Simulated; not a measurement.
# TiSeS monolayer, Janus: a soft mode frozen in, part 3 of 3

Wanted: the energy along a soft mode of TiSeS monolayer, Janus and the structure at the end.

DFT PBEsol, scalar-relativistic, plane waves, PAW.

So far. Step 5 (Energy along the mode, all amplitudes (two of the runs …): The lowest of the steps tried is at 0.04 Å, 0.125 meV/atom below the parent; the bottom of the well need not coincide with a step. Step 7 (The new phase in its own primitive cell): The largest force component left is 0.57 meV/Å, within the tolerances set.

## 8. Modes of the new phase, k-mesh 10×6×1

A relaxed structure may still be a saddle point, so its zone-centre modes are computed. No field response is asked, since the mesh shows no gap.

File input.yaml:

```yaml
crystal:
  lattice:
    - [3.4092273932, 0.0, 0.0]
    - [0.0, 5.9187021326, 0.0]
    - [0.0, 0.0, 30.0]
  atoms:
    - { symbol: Ti, position: [0.0089169551, 0.0003105036, 0.3353056634] }
    - { symbol: Ti, position: [0.4910830449, 0.5003105036, 0.3353056634] }
    - { symbol: S, position: [0.0011870126, 0.3327031821, 0.3800932491] }
    - { symbol: S, position: [0.4988129874, 0.8327031821, 0.3800932491] }
    - { symbol: Se, position: [0.4953218026, 0.1669863143, 0.2812677542] }
    - { symbol: Se, position: [0.0046781974, 0.6669863143, 0.2812677542] }
  periodic: [true, true, false]
kpoints:
  mp_grid: { grid: [10, 6, 1] }
hamiltonian:
  xc: pbesol
scf:
  occupations: { method: methfessel_paxton, width: 0.15 }
output:
  eigenvalues: true
phonons:
  method: dfpt
```

Launch:

```sh
> dft run input.yaml --threads 8 --pin off --max-ram 14336MiB --backend cpu --events-out ev --progress --plain --runs-dir out
```

Numbers of over 12 decimals in the logs are rounded to 6 here.

The program printed:

```text
[...]
Crystal: 6 atoms, lattice volume = 605.346 Å³
Basis set: ecut = 420 eV, 11845 PW (Γ), exchange–correlation on 48×80×432 points (8 copies of the dense FFT grid, shifted against one another)
Bands: 41, of which v1, the nominal top of the filled ones, is band 34 counted from 1 (33 counted from 0)
Symmetry: 2 space group operations
k-points: 32 of 60 (irreducible under 1 space group operation, time reversal used)
[...]
SCF iter   1: F=—  HF=-17573.431499 eV  |F-HF|=—  |Δ(HF+E_count)|=         —  Δρ=3.07e-3  dr2=4.49e-1  ethr=1.77e-3  ⟨swp⟩=9.7  Hψ=6714  notcnv=0
[...]
SCF iter  12: F=-17573.389311 eV  HF=-17573.389311 eV  |F-HF|=1.75e-10  |Δ(HF+E_count)|=   1.80e-9  S|Δr|=    0.00e0  Δρ=1.88e-8  dr2=6.15e-12  ethr=1.00e-12  ⟨swp⟩=18.6  Hψ=8980  notcnv=0
SCF 1 converged in 12 iterations: F = -17573.389311 eV  dr2 = 6.15e-12
[...]
DFPT response loops at Γ: preconditioner auto → none (partly filled bands, converged f_vac=0.775); β = 0.50; Broyden in place of MSR1
SCF converged after 12 iterations
[...]
Free energy (F): -17573.389311 eV
[...]
Internal energy: -17573.392075 eV  (E = F + TS)
E sigma→0 (E₀):  -17573.390002 eV
Entropy (-TS):   0.002764 eV (0.461 meV/atom)
Fermi energy:    -5.453400 eV
[...]
--- Band table (eV; the first three rows and the last of 32) ---
  k-point 0: bands = [... 30 lower, -7.0998, -6.5158, -5.5160, -4.9848, -4.9822, -4.9622, -4.8974, -4.4467, ... 3 higher]
  k-point 1: bands = [... 30 lower, -6.8771, -6.5122, -5.8530, -5.5918, -5.3667, -4.7862, -4.4250, -4.1953, ... 3 higher]
  k-point 2: bands = [... 30 lower, -7.0374, -6.5722, -6.4648, -6.0090, -5.3085, -4.9020, -4.0510, -3.9742, ... 3 higher]
  k-point 31: bands = [... 30 lower, -7.4750, -7.4750, -6.5344, -6.5344, -5.4730, -5.4730, -3.9123, -3.9123, ... 3 higher]
--- Phonons (Γ-DFPT): 9 representative perturbations + reference, on 32 of 60 k-points (Σ response iterations 44) ---
  k mesh reduced under 1 symmetry operation, with k and −k counted as one. Each operation leaves every solved perturbation unchanged. A smaller set is not used because it would not reduce the number of displacements times k-points to solve
  ASR residual: 3.447e-5 → 0.000e0 eV/Å²; symmetrization residual: 1.617e-5 eV/Å²
  ASR residual per site (eV/Å²): 3.29e-5 3.29e-5 3.45e-5 3.45e-5 3.04e-5 3.04e-5
  Γ frequencies (cm⁻¹): 0.00 0.00 0.00 84.36 101.07 129.60 139.41 140.61 165.31 202.70 223.48 226.21 245.91 246.21 248.66 308.90 360.85 372.67
  non-analytic LO–TO correction: not included (Born effective charges unavailable; polar crystals: no LO–TO splitting at Γ)
```

Wall time 2.7 min (8 threads of Arm Neoverse V1, shared host); peak memory 3.7 GiB.

Numbers from this step:

```
sum-rule residual before enforcement                    : 3.45e-5 eV/Å²
point group                                             : m
highest optical mode at the zone centre (no LO-TO term) : 372.7 cm⁻¹
lowest optical zone-centre mode                         : 84.36 cm⁻¹
```

Patterns of degenerate modes are one choice out of their space. Modes at Γ, with each element's share of the kinetic energy:

| mode | frequency (cm⁻¹) | symmetry | Ti % | S % | Se % |
| --- | --- | --- | --- | --- | --- |
| 1 | 0.0 | acoustic | 30 | 20 | 50 |
| 2 | 0.0 | acoustic | 30 | 20 | 50 |
| 3 | 0.0 | acoustic | 30 | 20 | 50 |
| 4 | 84.4 | A' | 61 | 1 | 38 |
| 5 | 101.1 | A'' | 45 | 10 | 45 |
| 6 | 129.6 | A' | 38 | 4 | 58 |
| 7 | 139.4 | A'' | 42 | 8 | 50 |
| 8 | 140.6 | A' | 43 | 8 | 49 |
| 9 | 165.3 | A'' | 11 | 3 | 86 |
| 10 | 202.7 | A'' | 44 | 14 | 42 |
| 11 | 223.5 | A' | 3 | 93 | 4 |
| 12 | 226.2 | A'' | 16 | 62 | 21 |
| 13 | 245.9 | A'' | 34 | 62 | 4 |
| 14 | 246.2 | A' | 24 | 72 | 5 |
| 15 | 248.7 | A' | 17 | 39 | 44 |
| 16 | 308.9 | A'' | 10 | 89 | 1 |
| 17 | 360.9 | A'' | 68 | 30 | 1 |
| 18 | 372.7 | A' | 54 | 43 | 3 |

Displacements in mode 4 (84.4 cm⁻¹), the largest set to 1:
```
Ti1  1.00 -0.02  0.01
Ti2 -1.00 -0.02  0.01
S3   0.05 -0.11  0.11
S4  -0.05 -0.11  0.11
Se5 -0.61  0.06 -0.05
Se6  0.61  0.06 -0.05
```

Displacements in mode 6 (129.6 cm⁻¹), the largest set to 1:
```
Ti1 -1.00 -0.09  0.02
Ti2  1.00 -0.09  0.02
S3   0.41  0.02 -0.01
S4  -0.41  0.02 -0.01
Se5 -0.97  0.05 -0.01
Se6  0.97  0.05 -0.01
```

Before it was imposed, the acoustic sum rule was missed by 3.4e-5 eV/Å². Small misses are needed for a sound result but don't prove that mesh and cutoff are converged. The lowest optical mode is real, 84.4 cm⁻¹.

## 9. The phases reached

The phases reached along the modes that were followed are set side by side.

Energies are those of the first relaxation, on the mesh of the frozen mode; space group, volume and gap are those of the last relaxation. Phases, by row:

```csv
mode frozen in,space group,energy from parent (meV/atom),volume (Å³/atom),gap on mesh (eV),lowest zone-centre optical mode (cm⁻¹),largest shift (Å)
parent,P3m1,0,100.7,0,–,–
"q = (0, -0.5, 0), 83i cm⁻¹",Pc,-0.22,100.9,0,84.4,0.03
```

## 10. Summary of results

```
unstable mode of the parent                                                      : q = (0, -0.5, 0), 83i cm⁻¹
depth at the lowest point sampled                                                : 0.125 meV/atom
largest atomic shift at that point                                               : 0.04 Å
space group reached (within 0.01 Å)                                              : Pc
energy gained over the parent (first relaxation, on the mesh of the frozen mode) : 0.221 meV/atom
area per atom, phase reached                                                     : 3.36 Å²
lowest optical zone-centre mode, phase reached                                   : 84.4 cm⁻¹
highest optical mode at the zone centre (no LO-TO term), phase reached           : 373 cm⁻¹
```

What this shows: Along this mode the structure falls into Pc, 0.221 meV/atom below the parent. At the parent's cell the well is 0.125 meV/atom deep on the steps tried, with its lowest point at a shift of 0.04 Å. Relaxing atoms and cell changes the gain by +0.10 meV/atom against the lowest step (energies at zero smearing). The new phase has no imaginary mode at the zone centre of its cell; other wavevectors were not checked. How so shallow a well moves with the k mesh was not tested. Each path keeps the symmetry of its pattern, so a lower phase may lie along a pattern not tried. With no gap, or one that is small against the smearing, the frequencies hang on the k mesh and the smearing, most of all near Kohn anomalies. In a sheet or slab the interpolated bending branch near Γ is rough, since the rotational sum rule isn't imposed. A semilocal functional can close a gap that the real compound would have, so the metallic treatment may be an artefact of the level. A phonon run warned that its eigensolver left some bands unconverged in a pass. The starting cell was built on a prototype and not taken from a measurement.

[Logs are printed without paths, hosts, clocks, repeated set-up lines and the standing remarks that a program may print on its own settings, such as how far it seeks lower states.]

[Hosts, paths, dates, database ids (printed as entryN), source tags and the programs' standing remarks are cut or masked in the printed files.]
